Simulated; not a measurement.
Computed results, one entry a study.

## The In2S2 bilayer (AB) under a gate

The cell holds 8 atoms: 4 S and 4 In. Its edges and angles: a = 3.812 Å, b = 3.812 Å, c = 55.987 Å, α = 90.0°, β = 90.0°, γ = 120.0°. Regions: layer 1: In2S2, 4 atoms (2 S and 2 In); layer 2: In2S2, 4 atoms (2 S and 2 In). Vacuum lies along c.

```xyz
8
Lattice="3.8124 0.0000 0.0000 -1.9062 3.3016 0.0000 0.0000 0.0000 55.9870" Properties=species:S:1:pos:R:3
S     0.0000    2.2011   21.5000
In    0.0000    0.0000   22.6775
In    0.0000    0.0000   25.4208
S     0.0000    2.2011   26.5997
S     1.9062    1.1005   29.3873
In    0.0000    2.2011   30.5662
In    0.0000    2.2011   33.3096
S     1.9062    1.1005   34.4870
```

- method: plane-wave DFT, LDA, built-in PAW (and 1 further level or step)
- program: unnamed code
- settings of one run: cutoff 420 eV, 30×30×1 k-mesh, Fermi-Dirac occupations, smearing width 0.05 eV, 2 layers, stack In2S2 bilayer (AB), gates one, above, added electrons 0, PAW set soft 2, distance from the layer to a gate 6 Å
- cost: 10 runs, 31 min in all on 4 threads of Arm Neoverse V2, shared host (the runs of this entry)
- notes: The program’s warnings: xc potential rough in thin density. Spin-orbit coupling is left out, which matters for the bands of elements this heavy.
- gap with uncharged gates: 1.35 eV
- gate voltage at 6×10¹³ holes per cm²: -6.43 V
- gate voltage at 6×10¹³ electrons per cm²: +6.53 V
- total capacitance near 4×10¹³ holes per cm²: 1.67 µF/cm²

Putting 6×10¹³ holes per cm² on the layer takes -6.43 V on the gate; how far the Fermi level moves against the bands is taken for single layers without spin and with an even electron count alone. Between the first holes and the first electrons the voltage runs over 2.18 V: the drop across the plates for that charge, plus the way of the Fermi level through the region of the 1.35 eV gap. The zero of the voltage lies where the smearing puts the uncharged Fermi level.

[Logs are printed without paths, hosts, clocks, repeated set-up lines and the standing remarks that a program may print on its own settings, such as how far it seeks lower states.]

[Hosts, paths, dates, database ids (printed as entryN), source tags and the programs' standing remarks are cut or masked in the printed files.]

[Maps of the electrostatic potential energy from the program leave out the sawtooth potential of an applied field or a dipole correction, so their vacuum need not be flat; planar profiles and work functions include it.]
